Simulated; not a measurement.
**Scatterers in a linear Pt chain**

Aim: how strongly do single defects scatter electrons in this chain?

Program: an electronic-structure code. Level of theory: DFT LDA, plane waves, PAW; relaxation of a chain's period, in the first sound run; inputs show where later runs differ. Results are calculated unless marked as measured.

**1. Set-up**

The cell holds 1 atom: 1 Pt. Cell: a = 7.500 Å, b = 7.500 Å, c = 2.530 Å, α = 90.0°, β = 90.0°, γ = 90.0°. Vacuum lies along a and b. The structure's axis is c.

**2. Relaxing the period**

Band widths follow the bond lengths, so the chain is relaxed first. The atoms and the third cell vector are free; the box across stays fixed as vacuum. Moments are seeded so that a magnetic state can form if it lies lower. A Fermi-Dirac smearing is set since the result may be a metal. The pressure printed is a third of the stress's trace over the whole box, vacuum included; only the stress along the axis is relaxed.

input.yaml

```yaml
crystal:
  lattice:
    - [7.5, 0.0, 0.0]
    - [0.0, 7.5, 0.0]
    - [0.0, 0.0, 2.5296]
  atoms:
    - { symbol: Pt, position: [0.5, 0.5, 0.0], spin: 0.6 }
magnetization:
  spin_polarized: true
kpoints:
  mp_grid: { grid: [1, 1, 32] }
scf:
  occupations: { method: fermi_dirac, width: 0.05 }
hamiltonian:
  xc: lda
relax:
  cell: { fix: [a, b, alpha, beta, gamma] }
  max_steps: 60
```

Launch:

```bash
dft run input.yaml --threads 4 --pin off --max-ram 8192MiB --backend cpu --events-out ev --progress --plain --runs-dir out
```

Numbers of over 12 decimals in the logs are rounded to 6 here.

What it wrote:

```text
Engine: dft, x86_64-unknown-linux-gnu
Pseudopotentials: kind: paw
Pseudopotential: Pt, paw, valence charge 18, recommended cutoff 420 eV (normal), Pt.paw
Functional definition: SPW92
  exchange = slater_x
  correlation = pw_c
Crystal: 1 atoms, lattice volume = 142.290 Å³
Basis set: ecut = 420 eV, 2777 PW (Γ)
Bands: 14, of which v1, the nominal top of the filled ones, is band 9 counted from 1 (8 counted from 0)
Symmetry: 16 space group operations
Space group: P4/mmm (ITA 123), of the structure as read, at distance tolerance 5.2e-5 Å
Magnetic group: BNS 123.339 (UNI 999), of the structure as read, at distance tolerance 5.2e-5 Å
k-points: 17 of 32
Non-local potential: Pt, projectors of the file, l = 0: 3, l = 1: 2, l = 2: 2, l = 3: 1
PAW form: soft (Blöchl's): semilocal exchange-correlation on the pseudo side does not see the compensation charge
PAW frozen core: Pt, regenerated for the run's functional, and the local potential with it (the file was generated under x = pbe(κ = 0.804, μ = 0.219515), c = pbe(β = 0.066725))
PAW one-centre angular grid: Pt, 590 points (default); XC on 64 Gauss nodes
Initial density: superposition of atomic densities (neutral atoms: chi_scale 0, normalization atom)
Starting moments: Σ|m| = 0.6 μB on 1 of 1 site
Initial wavefunctions: pseudopotential atomic-orbital guess
Functional: x = slater, c = lda
SCF iter   1: F=—  HF=-12241.059229 eV  |F-HF|=—  |Δ(HF+E_count)|=         —  Δρ=1.23e-2 (↑1.23e-2 ↓1.19e-2)  dr2=5.79e-1  dr2_m=6.48e-3  M=0.539 μB ∫|m|=0.540 μB  β_m=0.30  ethr=3.10e-3  ⟨swp⟩=5.3  Hψ=2352  notcnv=0
Mixer restart at iter 1: flushing history
preconditioner: auto → LDOS  [metal: Δε(μ)=0.046 eV  Ē_g=7.497 eV  σ=0.050 eV  W_gap=0.22  n_scr=20 (ndim 8)  ℏωp=9.8 eV  f_vac=0.709  D(μ)=3.64/eV (n_scr^D=20)]
spin=Collinear: LDOS preconditioning applied to the charge; magnetization (m = ρ↑ − ρ↓) channel mixes plain (no charge-response kernel on spin).
SCF iter   2: F=—  HF=-12241.099980 eV  |F-HF|=—  |Δ(HF+E_count)|=   4.08e-2  Δρ=7.41e-3 (↑7.41e-3 ↓7.34e-3)  dr2=1.77e-1  dr2_m=4.33e-3  M=0.520 μB ∫|m|=0.521 μB  β_m=0.49  ethr=3.10e-3  ⟨swp⟩=1.6  Hψ=789  notcnv=0
SCF iter   3: F=—  HF=-12241.242474 eV  |F-HF|=—  |Δ(HF+E_count)|=         —  Δρ=5.89e-3 (↑5.51e-3 ↓5.89e-3)  dr2=1.00e-2  dr2_m=3.49e-2  M=0.214 μB ∫|m|=0.214 μB  β_m=0.49  ethr=9.81e-4  ⟨swp⟩=2.1  Hψ=808  notcnv=0  defer=10
Mixer restart at iter 3: flushing history
SCF iter   4: F=—  HF=-12241.255600 eV  |F-HF|=—  |Δ(HF+E_count)|=   1.31e-2  Δρ=4.08e-3 (↑4.08e-3 ↓3.74e-3)  dr2=2.55e-3  dr2_m=1.79e-2  M=0.146 μB ∫|m|=0.146 μB  β_m=0.74  ethr=5.57e-5  ⟨swp⟩=2.9  Hψ=972  notcnv=0  defer=10
SCF iter   5: F=—  HF=-12241.265123 eV  |F-HF|=—  |Δ(HF+E_count)|=   9.52e-3  Δρ=8.47e-4 (↑4.82e-4 ↓8.47e-4)  dr2=1.10e-3  dr2_m=2.46e-4  M=0.025 μB ∫|m|=0.025 μB  β_m=0.71  ethr=1.42e-5  ⟨swp⟩=2.0  Hψ=918  notcnv=0  defer=10
SCF iter   6: F=—  HF=-12241.264717 eV  |F-HF|=—  |Δ(HF+E_count)|=   4.06e-4  Δρ=3.48e-4 (↑1.14e-4 ↓3.48e-4)  dr2=3.01e-5  dr2_m=5.91e-5  M=0.011 μB ∫|m|=0.011 μB  β_m=0.85  ethr=6.09e-6  ⟨swp⟩=2.6  Hψ=830  notcnv=0  defer=10
SCF iter   7: F=—  HF=-12241.264816 eV  |F-HF|=—  |Δ(HF+E_count)|=   9.92e-5  Δρ=8.34e-5 (↑7.42e-5 ↓8.34e-5)  dr2=2.96e-6  dr2_m=6.88e-6  M=0.003 μB ∫|m|=0.003 μB  β_m=0.84  ethr=1.67e-7  ⟨swp⟩=2.4  Hψ=785  notcnv=0  defer=10
SCF iter   8: F=—  HF=-12241.264816 eV  |F-HF|=—  |Δ(HF+E_count)|=   3.73e-7  Δρ=1.12e-5 (↑5.54e-6 ↓1.12e-5)  dr2=2.09e-7  dr2_m=5.29e-8  M=0.000 μB ∫|m|=0.000 μB  β_m=0.92  ethr=1.64e-8  ⟨swp⟩=2.6  Hψ=735  notcnv=0  defer=10
SCF iter   9: F=—  HF=-12241.264817 eV  |F-HF|=—  |Δ(HF+E_count)|=   5.69e-7  Δρ=3.51e-6 (↑2.90e-6 ↓3.51e-6)  dr2=8.37e-9  dr2_m=8.33e-9  M=0.000 μB ∫|m|=0.000 μB  β_m=0.92  ethr=1.16e-9  ⟨swp⟩=2.0  Hψ=707  notcnv=0  defer=10
SCF iter  10: F=—  HF=-12241.264817 eV  |F-HF|=—  |Δ(HF+E_count)|=   4.88e-9  Δρ=5.58e-7 (↑5.58e-7 ↓3.42e-7)  dr2=3.71e-10  dr2_m=1.46e-10  M=0.000 μB ∫|m|=0.000 μB  β_m=0.88  ethr=4.65e-11  ⟨swp⟩=2.4  Hψ=777  notcnv=0  defer=10
SCF iter  11: F=-12241.264817 eV  HF=-12241.264817 eV  |F-HF|=1.09e-11  |Δ(HF+E_count)|=  1.53e-10  Δρ=1.05e-7 (↑1.05e-7 ↓1.01e-7)  dr2=1.16e-11  dr2_m=5.62e-12  M=0.000 μB ∫|m|=0.000 μB  ethr=2.06e-12  ⟨swp⟩=1.0  Hψ=1377  notcnv=0
WARN: the starting moments were not kept: the SCF closed with an absolute magnetisation of 5.6e-6 μB, where they sum to 0.6 μB in size (1 site). That is at most 0.1 of that sum. Measured as dr2_m measures the in/out step, that magnetisation stands 1.1e-11 eV from none, at or under the dr2_threshold of 1.0e-7 eV: it is no larger than a step whose dr2_m would equal this threshold. The system may hold no moment; this SC [...]
SCF 1 converged in 11 iterations: F = -12241.264817 eV  dr2 = 1.16e-11
  greatest PAW one-centre occupation: 1.000 electrons in one spin orbital (limit 2), on the Pt atom at site 0 (counted from 0), in its partial waves of l = 0
relax step   1: F+E_penalty+E_count = -12241.26481701 eV  Δ(F+E_penalty+E_count) = +0.000e0 eV  max|allowed force component| = 0.000e0 eV/Å  Δτ_max = 0.0000 Å  P = -2.611 GPa  Ω = 142.290 Å³  fix = [a, b, alpha, beta, gamma]  reactions: a -0.096, b -0.096 GPa  (11 SCF iters, dr2 threshold 1.00e-7 eV, accepted)
Crystal: 1 atoms, lattice volume = 135.353 Å³
Basis set: ecut = 420 eV, 2625 PW (Γ)
Initial density: handed on by an earlier stage of this run
Starting moments: Σ|m| = 0.6 μB on 1 of 1 site; this step starts from the density that it was given
Initial wavefunctions: those handed on with the density
iter 1 solved again at ethr=2.57e-5 eV; its pass at ethr=3.10e-3 eV (dr2=4.62e-3 eV) is discarded
SCF iter   1: F=—  HF=-12241.545148 eV  |F-HF|=—  |Δ(HF+E_count)|=         —  Δρ=1.55e-3 (↑1.55e-3 ↓1.07e-3)  dr2=4.47e-3  dr2_m=1.28e-4  M=0.019 μB ∫|m|=0.019 μB  β_m=0.65  ethr=2.57e-5  ⟨swp⟩=1.6  Hψ=3419  notcnv=0
preconditioner: auto → LDOS  [metal: Δε(μ)=0.019 eV  Ē_g=8.045 eV  σ=0.050 eV  W_gap=0.10  n_scr=8 (ndim 8)  ℏωp=10.1 eV  f_vac=0.710  D(μ)=1.64/eV (n_scr^D=8)]
spin=Collinear: LDOS preconditioning applied to the charge; magnetization (m = ρ↑ − ρ↓) channel mixes plain (no charge-response kernel on spin).
SCF iter   2: F=—  HF=-12241.542833 eV  |F-HF|=—  |Δ(HF+E_count)|=   2.32e-3  Δρ=5.55e-4 (↑5.55e-4 ↓3.14e-4)  dr2=3.01e-4  dr2_m=8.16e-5  M=0.009 μB ∫|m|=0.009 μB  β_m=0.58  ethr=2.48e-5  ⟨swp⟩=2.7  Hψ=775  notcnv=0
[...]
iter 6 did not close the SCF: its close was put off for a magnetic moment that had not settled (scf_convergence_deferred on its scf_iter line)
SCF iter   6: F=-12241.633604 eV  HF=-12241.633604 eV  |F-HF|=4.62e-10  |Δ(HF+E_count)|=   1.07e-8  Δρ=6.00e-7 (↑6.00e-7 ↓3.46e-7)  dr2=1.59e-10  dr2_m=1.81e-10  M=0.000 μB ∫|m|=0.000 μB  β_m=0.90  ethr=1.35e-10  ⟨swp⟩=2.0  Hψ=1531  notcnv=0
SCF iter   7: F=-12241.633604 eV  HF=-12241.633604 eV  |F-HF|=6.73e-11  |Δ(HF+E_count)|=  5.78e-10  Δρ=1.60e-7 (↑1.21e-7 ↓1.60e-7)  dr2=8.35e-11  dr2_m=5.03e-12  M=0.000 μB ∫|m|=0.000 μB  ethr=1.00e-12  ⟨swp⟩=1.0  Hψ=1383  notcnv=0
the starting moments were not kept: the SCF closed with an absolute magnetisation of 1.3e-6 μB, where they sum to 0.6 μB in size (1 site). That is at most 0.1 of that sum. Measured as dr2_m measures the in/out step, that magnetisation stands 8.0e-13 eV from none, at or under the dr2_threshold of 1.0e-7 eV: it is no larger than a step whose dr2_m would equal this threshold.
SCF 3 converged in 7 iterations: F = -12241.633604 eV  dr2 = 8.35e-11
relax step   3: F+E_penalty+E_count = -12241.63360429 eV  Δ(F+E_penalty+E_count) = -9.079e-2 eV  max|allowed force component| = 0.000e0 eV/Å  Δτ_max = 0.0000 Å  P = +0.352 GPa  Ω = 128.417 Å³  energy of the carried Pulay correction = +9.316e-4 eV  fix = [a, b, alpha, beta, gamma]  reactions: a -0.095, b -0.095 GPa  (7 SCF iters, dr2 threshold 1.00e-7 eV, accepted)
[...]
relax step   4: F+E_penalty+E_count = -12241.63743877 eV  Δ(F+E_penalty+E_count) = -3.834e-3 eV  max|allowed force component| = 0.000e0 eV/Å  Δτ_max = 0.0000 Å  P = -0.176 GPa  Ω = 129.854 Å³  energy of the carried Pulay correction = +8.344e-4 eV  fix = [a, b, alpha, beta, gamma]  reactions: a -0.096, b -0.096 GPa  (7 SCF iters, dr2 threshold 1.00e-7 eV, accepted)
[...]
relax step   5: F+E_penalty+E_count = -12241.63779677 eV  Δ(F+E_penalty+E_count) = -3.580e-4 eV  max|allowed force component| = 0.000e0 eV/Å  Δτ_max = 0.0000 Å  P = -0.066 GPa  Ω = 129.540 Å³  energy of the carried Pulay correction = +8.556e-4 eV  fix = [a, b, alpha, beta, gamma]  reactions: a -0.096, b -0.096 GPa  (6 SCF iters, dr2 threshold 1.00e-7 eV, accepted)
Initial wavefunctions: pseudopotential atomic-orbital guess (no wavefunctions were taken with the density)
iter 1 solved again at ethr=2.58e-7 eV; its pass at ethr=3.10e-3 eV (dr2=4.65e-5 eV) is discarded
SCF iter   1: F=—  HF=-12241.636906 eV  |F-HF|=—  |Δ(HF+E_count)|=         —  Δρ=7.16e-5 (↑7.16e-5 ↓7.15e-5)  dr2=4.70e-6  dr2_m=1.23e-11  M=0.000 μB ∫|m|=0.000 μB  β_m=0.65  ethr=2.58e-7  ⟨swp⟩=3.2  Hψ=3960  notcnv=0
preconditioner: auto → LDOS  [metal: Δε(μ)=0.073 eV  Ē_g=8.588 eV  σ=0.050 eV  W_gap=0.33  n_scr=8 (ndim 8)  ℏωp=10.3 eV  f_vac=0.711  D(μ)=1.55/eV (n_scr^D=8)]
spin=Collinear: LDOS preconditioning applied to the charge; magnetization (m = ρ↑ − ρ↓) channel mixes plain (no charge-response kernel on spin).
SCF iter   2: F=—  HF=-12241.636909 eV  |F-HF|=—  |Δ(HF+E_count)|=   2.19e-6  Δρ=2.28e-5 (↑2.28e-5 ↓2.28e-5)  dr2=3.80e-7  dr2_m=2.59e-12  M=0.000 μB ∫|m|=0.000 μB  β_m=0.58  ethr=2.61e-8  ⟨swp⟩=2.2  Hψ=766  notcnv=0
SCF iter   3: F=—  HF=-12241.636909 eV  |F-HF|=—  |Δ(HF+E_count)|=   2.26e-7  Δρ=5.14e-6 (↑5.13e-6 ↓5.14e-6)  dr2=2.67e-8  dr2_m=3.12e-13  M=0.000 μB ∫|m|=0.000 μB  β_m=0.74  ethr=2.11e-9  ⟨swp⟩=2.0  Hψ=740  notcnv=0
SCF iter   4: F=—  HF=-12241.636909 eV  |F-HF|=—  |Δ(HF+E_count)|=   2.92e-8  Δρ=6.57e-7 (↑6.57e-7 ↓6.57e-7)  dr2=1.04e-9  dr2_m=1.18e-14  M=0.000 μB ∫|m|=0.000 μB  β_m=0.70  ethr=1.48e-10  ⟨swp⟩=2.2  Hψ=584  notcnv=0
SCF iter   5: F=—  HF=-12241.636909 eV  |F-HF|=—  |Δ(HF+E_count)|=   1.25e-9  Δρ=1.43e-7 (↑1.43e-7 ↓1.42e-7)  dr2=4.12e-11  dr2_m=2.48e-15  M=0.000 μB ∫|m|=0.000 μB  β_m=0.81  ethr=5.78e-12  ⟨swp⟩=2.6  Hψ=802  notcnv=0
SCF iter   6: F=—  HF=-12241.636909 eV  |F-HF|=—  |Δ(HF+E_count)|=  3.82e-11  Δρ=9.79e-9 (↑9.79e-9 ↓9.66e-9)  dr2=2.82e-13  dr2_m=6.00e-17  M=0.000 μB ∫|m|=0.000 μB  β_m=0.86  ethr=1.00e-12  ⟨swp⟩=1.0  Hψ=476  notcnv=0
SCF iter   7: F=-12241.636909 eV  HF=-12241.636909 eV  |F-HF|=3.64e-12  |Δ(HF+E_count)|=  1.82e-12  Δρ=2.09e-9 (↑2.07e-9 ↓2.09e-9)  dr2=1.08e-14  dr2_m=2.46e-18  M=0.000 μB ∫|m|=0.000 μB  ethr=1.00e-12  ⟨swp⟩=3.7  Hψ=1634  notcnv=0
the starting moments were not kept: the SCF closed with an absolute magnetisation of 1.7e-9 μB, where they sum to 0.6 μB in size (1 site). That is at most 0.1 of that sum. Measured as dr2_m measures the in/out step, that magnetisation stands 1.4e-18 eV from none, at or under the dr2_threshold of 1.0e-11 eV: it is no larger than a step whose dr2_m would equal this threshold.
SCF 6 converged in 7 iterations: F = -12241.636909 eV  dr2 = 1.08e-14
relax step   6: F+E_penalty+E_count = -12241.63690893 eV  Δ(F+E_penalty+E_count) = +8.878e-4 eV  max|allowed force component| = 0.000e0 eV/Å  Δτ_max = 0.0000 Å  P = -0.067 GPa  Ω = 129.540 Å³  fix = [a, b, alpha, beta, gamma]  reactions: a -0.095, b -0.095 GPa  stress off target by 1.08e-2 GPa on what of the cell is left free  SCF on the basis re-selected at this cell (its energy is not comparable with the rows above)  (7 SCF iters)
basis re-selected at this cell: Δ(F+E_penalty+E_count) = +8.878e-4 eV, ΔP = -0.000 GPa vs the last step (what re-selecting the basis moved, of the pressure what is left beyond the Pulay correction that the steps carried, after the strain that the cell walked since its last selection, with what the two solves' SCF thresholds leave and, on support functions, any second-order correction that the steps lacked; it is no measure of the basis error at this ecutwfc). The dense FFT grid was sized anew with the basis: this SCF ran on 54×54×16 points, the steps before it on 54×54×18, so part of this shift can come from that change (see relax.cell in the input reference). [rest of the remark cut]
SCF converged after 7 iterations
Magnetization: 0.0000 μB (9.0000 up, 9.0000 down)
Absolute magnetization: 0.0000 μB (∫|ρ↑−ρ↓|, with the PAW one-centre terms)
Spin contamination: 0.0000 ħ² per cell (⟨S²⟩ above its minimum at these occupations)
Per-site moments (μB) at R_I (Å): [(1.37827164322044e-9, 0.949959)]
Free energy (F): -12241.636909 eV
Harris-Foulkes:  -12241.636909 eV  (|F-HF|=3.64e-12)
Internal energy: -12241.624877 eV  (E = F + TS)
E sigma→0 (E₀):  -12241.630893 eV
Entropy (-TS):   -0.012032 eV (-12.032 meV/atom)
Fermi energy:    -2.962833 eV
--- Per-component energies (eV) ---
  E_band       = -582.534708
  E_kinetic    = 637.658817
  E_local      = -5476.805918  (includes V_loc(G=0)·N_el)
  E_nonlocal   = 209.290702
  E_hartree    = 2321.807131
  E_xc         = -256.969622
  E_vxc        = -298.236863  (∫ρ·V_xc dr)
  E_paw        = -9179.219473  (= ΣΔE_a)
  E_vpaw       = -298.055887  (= ΣTr[D̂ρ^β])
  E_aug_tail   = 0.000181  (compensation charges beyond the density's cutoff)
  E_ewald      = -497.850564
  E_core_change = 0.463869  (= ΣΔE_core)
  E_smearing   = -0.012032  (= −TS)
  E_closure    = 0.000000  (closes the sum)
  Σ components = -12241.636909   (vs F -12241.636909, Δ=0.00e0)
--- Forces (eV/Å), atoms counted from 1 ---
  atom   1  Pt     0.00000000    -0.00000000    -0.00000000
  max |Σ_I F_I| component: 1.26e-28 eV/Å
--- Stress (GPa, compression-positive) ---
       -0.094695       0.000000       0.000000
        0.000000      -0.094695       0.000000
        0.000000       0.000000      -0.010768
  P = ⅓ Tr σ = -0.0667 GPa (-0.667 kbar)
--- Relaxed structure (5 steps of the walk, 5 accepted, 1 SCFs on fresh bases) ---
  F+E_penalty+E_count = -12241.63690893 eV   max|allowed force component| = 0.000e0 eV/Å   (the final SCF, on the basis selected at the relaxed cell)
  cell:  # Å, volume = 129.5399 Å³
    - [7.5, 0.0, 0.0]
    - [0.0, 7.5, 0.0]
    - [0.0, 0.0, 2.302931]
  atoms:
    - { symbol: Pt, position: [0.5, 0.5, 0.0] }
```

Run time: 3.2 s. Hardware: 4 threads of Intel Xeon 6975P-C (Granite Rapids), shared host; peak memory 0.48 GiB; 11 s of CPU time.

Relaxation path:

```
step  energy less that of the first step (eV)  largest force component (eV/Å)  pressure (GPa)  volume (Å³)
   1                                   0.0000                          0.0000           -2.61       142.29
   2                                  -0.2780                          0.0000           -1.65       135.35
   3                                  -0.3688                          0.0000            0.35       128.42
   4                                  -0.3726                          0.0000           -0.18       129.85
   5                                  -0.3730                          0.0000           -0.07       129.54
  6*                                  -0.3721                          0.0000           -0.07       129.54
```

Relaxation steps marked * repeat the geometry before them on a plane-wave basis chosen anew for their cell, so energy and pressure can jump there.

```
cell as run  before  after  change
      c (Å)   2.530  2.303  -9.0 %
```

The relaxed structure:

```cif
data_structure
_symmetry_space_group_name_H-M 'P 1'
_symmetry_Int_Tables_number 1
_cell_length_a 7.5000
_cell_length_b 7.5000
_cell_length_c 2.3029
_cell_angle_alpha 90.000
_cell_angle_beta 90.000
_cell_angle_gamma 90.000
_cell_volume 129.54
loop_
_atom_site_label
_atom_site_type_symbol
_atom_site_fract_x
_atom_site_fract_y
_atom_site_fract_z
_atom_site_occupancy
Pt1 Pt 0.50000 0.50000 0.00000 1
```

Numbers from this step:

```
energy at zero smearing    : -12241.6309 eV
cell length along the wire : 2.303 Å
```

The cell's length comes to 2.303 Å with no moment.

[end of part 1 of 6]

[Logs are printed without paths, hosts, clocks, repeated set-up lines and the standing remarks that a program may print on its own settings, such as how far it seeks lower states.]

[Hosts, paths, dates, database ids (printed as entryN), source tags and the programs' standing remarks are cut or masked in the printed files.]
